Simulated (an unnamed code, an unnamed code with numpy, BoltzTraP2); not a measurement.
**Band extrema and thermoelectric coefficients of Li3SI (invented, antiperovskite type)**

Aim: where do the bands of Li3SI (invented, antiperovskite type) have their extrema, how heavy are electrons and holes, and what Seebeck coefficient follows?

Calculated with the unnamed code; DFT LDA, scalar-relativistic, plane waves, PAW.

Most raw output is cut from this account.

## (1) Set-up

The structure is cubic, space group Pm-3m (No. 221). The conventional cell has a = 5.200 Å, b = 5.200 Å, c = 5.200 Å, α = 90.00°, β = 90.00°, γ = 90.00°. I has 12 Li at 3.68 Å nearest. S has 6 Li at 2.60 Å nearest. Li has 2 S at 2.60 Å nearest. Farther neighbours and most contacts between anions are not listed.

## (2) A first look on a coarse mesh

A cheap first run: it tells metal from semiconductor and sets the mesh and the occupations of what follows.

Contents of input.yaml:

```yaml
crystal:
  lattice:
    - [5.2, 0.0, 0.0]
    - [0.0, 5.2, 0.0]
    - [0.0, 0.0, 5.2]
  atoms:
    - { symbol: I, position: [0.0, 0.0, 0.0] }
    - { symbol: S, position: [0.5, 0.5, 0.5] }
    - { symbol: Li, position: [0.5, 0.5, 0.0] }
    - { symbol: Li, position: [0.5, 0.0, 0.5] }
    - { symbol: Li, position: [0.0, 0.5, 0.5] }
kpoints:
  mp_grid: { grid: [4, 4, 4] }
hamiltonian:
  xc: lda
scf:
  occupations: { method: gaussian, width: 0.1 }
output:
  forces: true
  stress: true
  eigenvalues: true
```

The run is started by

```sh
$ dft run input.yaml --threads 4 --pin off --max-ram 9216MiB --backend cpu --events-out ev --progress --plain --runs-dir out
```

Elapsed: 0.55 s, on 4 threads of Arm Neoverse V2, shared host; peak memory 0.38 GiB; 1.6 s of CPU time.

A gap read on the k-mesh alone can miss the band edges.

Numbers from this step:

```yaml
free_energy: -8835.6754 eV
pressure: -5.532 GPa
energy_per_atom: -1767.1351 eV
volume_per_atom: 28.12 Å³
vbm_k: 0, -0.5, -0.5
cbm_k: 0, 0, 0
gap_on_the_ground_state_mesh: 2.678 eV
direct_gap_on_the_ground_state_mesh: 2.839 eV
```

The cell starts stretched (-5.5 GPa), and the mesh shows a gap of 2.68 eV.

## (3) Relaxing the structure

Gaps and masses hang on the geometry, which is therefore relaxed at this level first.

input.yaml, the sections that differ from step 2:

```yaml
kpoints:
  mp_grid: { grid: [6, 6, 6] }
scf:
  occupations: { method: gaussian, width: 0.02 }
output:
  forces: true
  stress: true
  eigenvalues: true
  write_density: true
  write_potential: true
  elf: true
  volumetric_format: npy
relax:
  adjacent_minimum: "off"
  f_tol: 0.005
  max_steps: 80
  cell: { stress_tol: 0.05 }
# crystal, hamiltonian: as in step 2
```

Elapsed: 6.3 s, on 4 threads; peak memory 0.45 GiB.

The steps of the relaxation:

```tsv
step	energy less that of the first step (eV)	largest force component (eV/Å)	pressure (GPa)	volume (Å³)
1	0.0000	0.0000	-5.53	140.61
2	-0.6222	0.0000	-4.40	121.03
3	-0.9752	0.0000	-1.54	103.36
4	-0.9982	0.0000	0.73	95.87
5	-1.0026	0.0000	-0.06	98.16
6	-1.0027	0.0000	0.00	97.99
7*	-1.0001	0.0000	-0.01	97.99
```

Relaxation steps marked * repeat the geometry before them on a plane-wave basis chosen anew for their cell, so energy and pressure can jump there.

The run keeps the 48 symmetry operations that it works with, so distortions that break them were not tested.

```tsv
conventional cell, symmetrised	before	after	change
a (Å)	5.200	4.610	-11.3 %
b (Å)	5.200	4.610	-11.3 %
c (Å)	5.200	4.610	-11.3 %
volume (Å³/atom)	28.12	19.60	-30.3 %
```

The relaxed structure:

```xyz
5
Lattice="4.6103 0.0000 0.0000 0.0000 4.6103 0.0000 0.0000 0.0000 4.6103" Properties=species:S:1:pos:R:3 pbc="T T T"
I     0.0000    0.0000    0.0000
S     2.3051    2.3051    2.3051
Li    2.3051    2.3051    0.0000
Li    2.3051    0.0000    2.3051
Li    0.0000    2.3051    2.3051
```

This step gave:

- free energy: -8836.6761 eV
- pressure: -0.01290 GPa
- energy per atom: -1767.3352 eV
- volume per atom: 19.60 Å³
- CBM k: 0, -0.5, -0.5
- gap on the ground-state mesh: 3.226 eV
- direct gap on the ground-state mesh: 3.226 eV

Valence density in the ac plane at fractional y = 0.500, with atoms of S and Li within 0.2 Å of it. It is the smooth field of the valence electrons, not physical close to the nuclei.

Ten steps, logarithmic in the rise over the least value, from '_' (0.0 e/Å³) to '@' (7.4 e/Å³), each cell a mean:
```
__________--##%%**..________
__________..--==::..________
________..::::--::::..______
______..::--======--::..____
==::..::--++++++++==--....--
@@**::--==++++==++++==::==##
@@##----==++==::++++==::==%%
**==..::==++++++++++--::::++
..__..::--==++++++==::..____
______..::::------::..______
________....::::::..________
__________::**##==..________
__________==%%@@##::________
```
Columns run along a (4.6 Å), rows up along c (4.6 Å). Atoms in or near the plane, at fractional coordinates: S at (0.50, 0.50), Li at (0.50, 0.00), Li at (0.00, 0.50).

Electrostatic potential energy in the ac plane at fractional y = 0.500, with atoms of S and Li within 0.2 Å of it. With pseudopotentials it is smooth inside the atoms' cores, unlike the true potential.

Values in eV, 13 rows by 14 columns, each cell a mean:
```
  8   8   8   6   3  -7 -21 -26 -16  -1   5   7   8   8
  8   8   8   7   6   2  -5  -7  -2   4   6   8   8   8
  7   7   7   8   7   6   4   3   5   6   7   8   7   7
  4   5   6   7   7   4  -1  -3   1   5   7   7   6   4
 -9  -3   4   6   3  -8 -23 -26 -18  -3   5   5   2  -6
-27 -16  -1   4  -3 -24 -31 -28 -31 -16   2   4  -7 -22
-32 -20  -3   4  -5 -28 -28 -22 -31 -19   1   3  -9 -27
-18  -9   2   5   1 -17 -31 -32 -27  -9   4   5  -2 -14
  0   3   5   7   6   0  -9 -12  -6   3   7   6   4   1
  6   6   7   8   7   6   3   3   4   6   8   7   7   6
  7   8   8   7   6   4   1   0   3   5   7   8   8   8
  8   8   8   7   4  -2 -14 -18 -10   1   6   7   8   8
  8   8   8   6   3 -10 -27 -32 -20  -3   5   7   8   8
```
Columns run along a (4.6 Å; values clipped at the 3rd and 97th percentile), rows up along c (4.6 Å). Atoms in or near the plane, at fractional coordinates: S at (0.50, 0.50), Li at (0.50, 0.00), Li at (0.00, 0.50).

ELF in the ac plane at fractional y = 0.500, with atoms of S and Li within 0.2 Å of it. It is the smooth field of the valence electrons, not physical close to the nuclei.

Ten even steps from '_' (0.12 × 1e-1) to '@' (9.88 × 1e-1), each cell a mean:
```
__________..##%%++__________
____________....____________
______::==++++++++++--..____
____..==##%%%%%%%%##**--____
::__..**%%%%%%##%%%%##==__..
@@==..**%%##--::++%%%%--..##
@@**..**%%##::__==%%%%--::%%
**::..**%%%%**++##%%%%==__==
____..++##%%%%%%%%%%##--____
____..--++########**++::____
______..::::....::::..______
____________==++::__________
__________--@@@@##..________
```
Columns run along a (4.6 Å), rows up along c (4.6 Å). Atoms in or near the plane, at fractional coordinates: S at (0.50, 0.50), Li at (0.50, 0.00), Li at (0.00, 0.50).

## (4) Relaxation

This relaxation starts from the cell in which the run before ended, with a plane-wave basis chosen for that cell.

input.yaml, the sections that differ from step 3:

```yaml
crystal:
  lattice:
    - [4.6102669576, 0.0, 0.0]
    - [0.0, 4.6102669576, 0.0]
    - [0.0, 0.0, 4.6102669576]
  atoms:
    - { symbol: I, position: [0.0, 0.0, 0.0] }
    - { symbol: S, position: [0.5, 0.5, 0.5] }
    - { symbol: Li, position: [0.5, 0.5, 0.0] }
    - { symbol: Li, position: [0.5, 0.0, 0.5] }
    - { symbol: Li, position: [0.0, 0.5, 0.5] }
output:
  forces: true
  stress: true
  eigenvalues: true
# kpoints, hamiltonian, scf, relax: as in step 3
```

Wall time 1.3 s (4 threads); peak memory 0.4 GiB; 4.5 s of CPU time.

Little changed from the start: no atom moved by 0.005 Å and no cell edge by 0.1 %.

This step gave:

| Quantity | Value |
| --- | --- |
| pressure | -0.01291 GPa |

## (5) Tighter thresholds

The runs that follow take small differences, which need a base closer to rest than an ordinary relaxation gives.

input.yaml: that of step 4 with these lines changed.

```diff
@@ -16,3 +16,3 @@
 scf:
-  occupations: { method: gaussian, width: 0.02 }
+  occupations: { method: fixed }
 output:
@@ -23,4 +23,4 @@
   adjacent_minimum: "off"
-  f_tol: 0.005
-  max_steps: 80
-  cell: { stress_tol: 0.05 }
+  f_tol: 0.001
+  max_steps: 60
+  cell: { stress_tol: 0.01 }
```

Elapsed: 1.9 s, on 4 threads; peak memory 0.4 GiB; 6.4 s of CPU time.

Little changed from the start: no atom moved by 0.005 Å and no cell edge by 0.1 %.

Numbers from this step:

* pressure: -0.004609 GPa
* volume per atom: 19.59 Å³

## (6) Band mesh and path

A mesh of 12×12×12 points at fixed density shows where the extrema lie and feeds the interpolation.

Contents of input.yaml:

```yaml
crystal:
  lattice:
    - [4.6098687129, 0.0, 0.0]
    - [0.0, 4.6098687129, 0.0]
    - [0.0, 0.0, 4.6098687129]
  atoms:
    - { symbol: I, position: [0.0, 0.0, 0.0] }
    - { symbol: S, position: [0.5, 0.5, 0.5] }
    - { symbol: Li, position: [0.5, 0.5, 0.0] }
    - { symbol: Li, position: [0.5, 0.0, 0.5] }
    - { symbol: Li, position: [0.0, 0.5, 0.5] }
kpoints:
  mp_grid: { grid: [6, 6, 6] }
  band_path:
    path:
      - [[0.0, 0.0, 0.0], [0.0, 0.5, 0.0], [0.5, 0.5, 0.0], [0.0, 0.0, 0.0], [0.5, 0.5, 0.5], [0.0, 0.5, 0.0]]
      - [[0.5, 0.5, 0.5], [0.5, 0.5, 0.0]]
    npoints: 8
hamiltonian:
  xc: lda
scf:
  occupations: { method: gaussian, width: 0.01 }
  n_extra_bands: 11
output:
  eigenvalues: true
  boltztrap: { nscf_kmesh: [12, 12, 12] }
checkpoint:
  read: start.run
  write: ck
  compress: false
  write_wavefunctions: false
  write_every: 100000
```

It took 2.5 s on 4 threads; peak memory 0.38 GiB.

Electronic bands along the path, in eV, zero at the Fermi level of the run; v1 is the highest filled band, c1 the lowest empty one:

```tsv
point	v4	v3	v2	v1	c1	c2	c3	c4
Γ	-4.03	-1.88	-1.88	-1.88	2.21	2.94	2.94	6.68
halfway	-3.75	-2.60	-2.20	-2.20	3.00	3.13	4.28	5.32
X	-3.13	-3.13	-2.89	-2.89	3.06	4.20	5.41	5.41
halfway	-3.04	-2.76	-2.26	-2.04	2.46	4.09	4.21	4.29
M	-2.93	-2.63	-1.61	-1.61	1.61	3.34	3.47	3.47
halfway	-3.51	-2.99	-2.36	-1.79	2.63	4.21	4.32	4.65
Γ	-4.03	-1.88	-1.88	-1.88	2.21	2.94	2.94	6.68
halfway	-3.91	-2.35	-2.28	-2.28	3.40	4.04	4.04	4.53
R	-4.09	-3.00	-3.00	-3.00	5.16	5.16	5.16	5.66
halfway	-3.57	-3.06	-2.17	-1.89	2.90	3.45	4.21	5.07
X	-3.13	-3.13	-2.89	-2.89	3.06	4.20	5.41	5.41
jump to R	-4.09	-3.00	-3.00	-3.00	5.16	5.16	5.16	5.66
halfway	-3.48	-2.97	-2.24	-2.24	3.31	4.07	4.07	4.14
M	-2.93	-2.63	-1.61	-1.61	1.61	3.34	3.47	3.47
```

The path shows a direct gap of 3.23 eV (valence top at M, conduction bottom at M).

## (7) Effective masses

Central differences along 13 directions give the curvature at each extremum. Two step lengths are used, which the caption names.

input.yaml, the sections that differ from step 6:

```yaml
kpoints:
  mp_grid: { grid: [6, 6, 6] }
output:
  eigenvalues: true
  eigenstates:
    kpoints:
      - [0.0, -0.5, -0.5]
      - [0.005869467, -0.5, -0.5]
      - [0.0, -0.494130533, -0.5]
      - [0.0, -0.5, -0.494130533]
      - [0.00415034, -0.49584966, -0.5]
      - [0.00415034, -0.50415034, -0.5]
      - [0.00415034, -0.5, -0.49584966]
      - [0.00415034, -0.5, -0.50415034]
      [... 151 more points cut here ...]
# crystal, hamiltonian, scf, checkpoint: as in step 6
```

Elapsed: 3.4 s, on 4 threads; peak memory 0.46 GiB.

This step gave:

- gap: 3.225 eV
- least direct gap at the extrema: 3.225 eV

Principal masses from central differences at 0.008 and 0.03 1/Å; none where several bands meet, where no mass tensor could be fitted or where the gap at the point is too small for a parabola. Band extrema:

```tsv
band	point	k1	k2	k3	valleys in the zone	degeneracy	E - E_VBM (eV)	direct gap there (eV)	m1 (m_e)	m2 (m_e)	m3 (m_e)	DOS mass of one valley (m_e)	conductivity mass (m_e)	non-parabolicity (1/eV)
conduction	M	0	-0.5	-0.5	3	1	3.225	3.225	0.196	0.442	0.442	0.337	0.311	-
conduction	Γ	0	0	0	1	1	3.819	4.081	0.312	0.312	0.312	0.312	0.312	-
valence	M	0	-0.5	-0.5	3	2	0	3.225	-	-	-	-	-	-
```

Cartesian directions of the cell. Directional masses, by row:

```tsv
band	point	branch from the edge	offset from the edge (eV)	m along 100 (m_e)	m along 010 (m_e)	m along 001 (m_e)	m along 110 (m_e)	m along 101 (m_e)	m along 011 (m_e)	m along 111 (m_e)
conduction	M	1	0	0.196	0.442	0.442	0.271	0.271	0.442	0.311
conduction	Γ	1	0	0.312	0.312	0.312	0.312	0.312	0.312	0.312
valence	M	1	0	0.57	0.839	0.839	0.686	0.686	3.4	1.28
valence	M	2	0	0.57	0.57	0.57	0.57	0.57	0.377	0.425
```

Band alignment, in eV, zero at the valence-band maximum:

```tsv
	energy (eV)
conduction M	3.23
conduction Γ	3.82
valence M	0.00
valence M	0.00
```

The refined gap is 3.225 eV, within a few meV of the value on the ground-state mesh. Spin–orbit coupling is left out, and with these heavy atoms it can move the edges and change the masses.

## (8) Transport from the interpolated bands

Boltzmann transport with one relaxation time: doping only moves the chemical potential, and τ drops out of the Seebeck and Hall coefficients.

This step: DFT LDA, scalar-relativistic, plane waves, PAW (unnamed code with numpy post-processing).

Numbers from this step:

```
hole density-of-states mass at 300 K     : 3.06 m_e, all valleys
electron density-of-states mass at 300 K : 0.716 m_e, all valleys; rough where light
gap used                                 : 3.225 eV
```

Rigid bands, constant relaxation time; rows that the mesh does not resolve are left out; x, y and z agree. Transport, by row, the first 40 of 48 rows:

```tsv
T (K)	doping (cm^-3, + holes)	mu - E_VBM (eV)	S x (uV/K)	sigma/tau x (1/(Ω m s))	kappa_e/tau x (W/(m K s))	S² sigma/tau x (W/(m K² s))	R_H, B along z (cm³/C)	Lorenz number (1e-8 V²/K²)	conductivity mass (m_e)	minority/majority carriers	mean S with tau ~ 1/DOS (uV/K)
300	-1.00e21	3.661	-25	6.55e19	4.80e14	4.10e10	-0.00557	2.45	0.43	4.30e-63	-9
300	-3.00e20	3.436	-50.1	2.30e19	1.60e14	5.78e10	-0.0188	2.32	0.368	8.60e-59	-29.3
300	-1.00e20	3.326	-95.5	8.19e18	5.30e13	7.47e10	-0.0567	2.16	0.344	1.80e-56	-61.7
300	-3.00e19	3.26	-171.6	2.54e18	1.51e13	7.48e10	-0.189	1.98	0.333	7.70e-55	-128.6
300	-1.00e19	3.22	-256.7	8.57e17	4.87e12	5.65e10	-0.567	1.89	0.329	1.10e-53	-209.7
300	-3.00e18	3.185	-356.9	2.58e17	1.44e12	3.29e10	-1.89	1.86	0.328	1.40e-52	-307.9
300	-1.00e18	3.156	-450.5	8.61e16	4.77e11	1.75e10	-5.67	1.85	0.327	1.30e-51	-400.9
300	-1.00e17	3.096	-648.4	8.62e15	4.76e10	3.62e9	-56.7	1.84	0.327	1.30e-49	-598.6
300	1.00e17	0.1863	850.7	3.52e15	1.94e10	2.55e9	57	1.84	0.799	1.30e-49	784.6
300	1.00e18	0.1267	652.3	3.52e16	1.94e11	1.50e10	5.7	1.84	0.8	1.30e-51	586.4
300	3.00e18	0.0982	557.8	1.06e17	5.83e11	3.29e10	1.9	1.84	0.8	1.50e-52	492
300	1.00e19	0.0667	454.5	3.52e17	1.94e12	7.27e10	0.569	1.84	0.801	1.30e-53	389.5
300	3.00e19	0.0372	361.1	1.05e18	5.82e12	1.37e11	0.189	1.84	0.803	1.40e-54	298
300	1.00e20	0.0024	261.4	3.48e18	1.94e13	2.38e11	0.0564	1.86	0.809	1.10e-55	203.8
300	3.00e20	-0.0359	176	1.02e19	5.92e13	3.17e11	0.0185	1.93	0.827	8.20e-57	127.2
300	1.00e21	-0.0976	98.7	3.15e19	2.06e14	3.07e11	0.00528	2.18	0.893	2.30e-58	52.5
600	-1.00e21	3.654	-49.1	6.51e19	9.18e14	1.57e11	-0.00555	2.35	0.433	9.80e-32	-18.7
600	-3.00e20	3.424	-95.5	2.25e19	2.90e14	2.05e11	-0.0188	2.15	0.376	2.80e-29	-58.4
600	-1.00e20	3.304	-163.2	7.92e18	9.42e13	2.11e11	-0.0568	1.98	0.356	8.60e-28	-117.8
600	-3.00e19	3.216	-255	2.43e18	2.75e13	1.58e11	-0.189	1.89	0.348	1.60e-26	-204.7
600	-1.00e19	3.152	-346	8.17e17	9.08e12	9.77e10	-0.568	1.85	0.345	1.60e-25	-293.9
600	-3.00e18	3.087	-448.4	2.46e17	2.71e12	4.94e10	-1.89	1.84	0.344	1.90e-24	-395.7
600	-1.00e18	3.029	-542.7	8.20e16	9.03e11	2.41e10	-5.68	1.84	0.344	1.70e-23	-489.8
600	-1.00e17	2.91	-740.9	8.20e15	9.02e10	4.50e9	-56.8	1.83	0.344	1.70e-21	-687.9
600	1.00e17	0.4383	953.4	3.03e15	3.40e10	2.75e9	52.1	1.87	0.93	1.70e-21	881.5
600	1.00e18	0.3192	755	3.03e16	3.40e11	1.73e10	5.21	1.87	0.93	1.70e-23	683.1
600	3.00e18	0.2624	660.4	9.09e16	1.02e12	3.96e10	1.74	1.87	0.93	1.90e-24	588.5
600	1.00e19	0.1999	556.8	3.03e17	3.40e12	9.38e10	0.521	1.87	0.931	1.70e-25	484.9
600	3.00e19	0.1425	462.6	9.06e17	1.02e13	1.94e11	0.173	1.88	0.933	1.90e-26	390.8
600	1.00e20	0.0782	360.4	3.00e18	3.40e13	3.90e11	0.0517	1.89	0.939	1.60e-27	289
600	3.00e20	0.0156	270.1	8.84e18	1.02e14	6.45e11	0.0169	1.92	0.956	1.60e-28	199.2
600	1.00e21	-0.0647	180.6	2.77e19	3.32e14	9.04e11	0.00472	2	1.02	1.00e-29	108.7
900	-1.00e21	3.641	-73.5	6.40e19	1.31e15	3.46e11	-0.00556	2.27	0.44	4.30e-21	-30.6
900	-3.00e20	3.403	-134	2.18e19	4.02e14	3.91e11	-0.0189	2.05	0.388	3.10e-19	-86.4
900	-1.00e20	3.266	-211.2	7.61e18	1.32e14	3.39e11	-0.0568	1.92	0.37	5.50e-18	-159.2
900	-3.00e19	3.153	-308	2.32e18	3.90e13	2.21e11	-0.19	1.86	0.364	7.90e-17	-253.4
900	-1.00e19	3.062	-400.5	7.80e17	1.29e13	1.25e11	-0.569	1.84	0.362	7.70e-16	-345.1
900	-3.00e18	2.966	-503.5	2.34e17	3.87e12	5.94e10	-1.9	1.84	0.361	8.70e-15	-447.8
900	-1.00e18	2.88	-598	7.82e16	1.29e12	2.79e10	-5.69	1.83	0.361	7.90e-14	-542.2
900	-1.00e17	2.701	-796.3	7.82e15	1.29e11	4.96e9	-56.9	1.83	0.36	8.00e-12	-740.4
```

Mean of the diagonal. The Seebeck coefficient by p-type doping:

```tsv
p-type doping (cm^-3)	300 K (μV/K)	600 K (μV/K)	900 K (μV/K)
1.0e17	851	953	1017
1.0e18	652	755	819
3.0e18	558	660	724
1.0e19	454	557	620
3.0e19	361	463	526
1.0e20	261	360	423
3.0e20	176	270	330
1.0e21	98.7	181	234
```

The density of states has structure finer than the step of the table below, so its rows give means over 0.25 eV, whole bins alone (the curve runs from -1.5 to 4.7 eV). Peaks (eV: height): -1.380: 7.19, -1.060: 4.80, -0.300: 7.69.

Table of density of states by energy, zero at the valence-band maximum; means over each step:

```tsv
energy (eV)	density of states (states/eV/cell)
-1.25	4.43
-1.00	3.71
-0.75	3.74
-0.50	4.86
-0.25	5.09
0.00	0.532
0.25	0
0.50	0
0.75	0
1.00	0
1.25	0
1.50	0
1.75	0
2.00	0
2.25	0
2.50	0
2.75	0
3.00	0
3.25	0.0680
3.50	0.268
3.75	0.475
4.00	0.783
4.25	1.26
4.50	2.25
```

Settings: bands on 12×12×12 points, 599 star functions (5 a point), sums on 77×77×77; no shift of the gap.

The thermal density-of-states mass of electrons, 0.72 mₑ, agrees with 0.70 mₑ from the curvature and the valley count.

(Part 1 of 2 ends here.)

[Launcher and loader lines and one remark on files are left out of these logs.]

[Logs are printed without paths, hosts, clocks, repeated set-up lines and the standing remarks that a program may print on its own settings, such as how far it seeks lower states.]

[Hosts, paths, dates, database ids (printed as entryN), source tags and the programs' standing remarks are cut or masked in the printed files.]
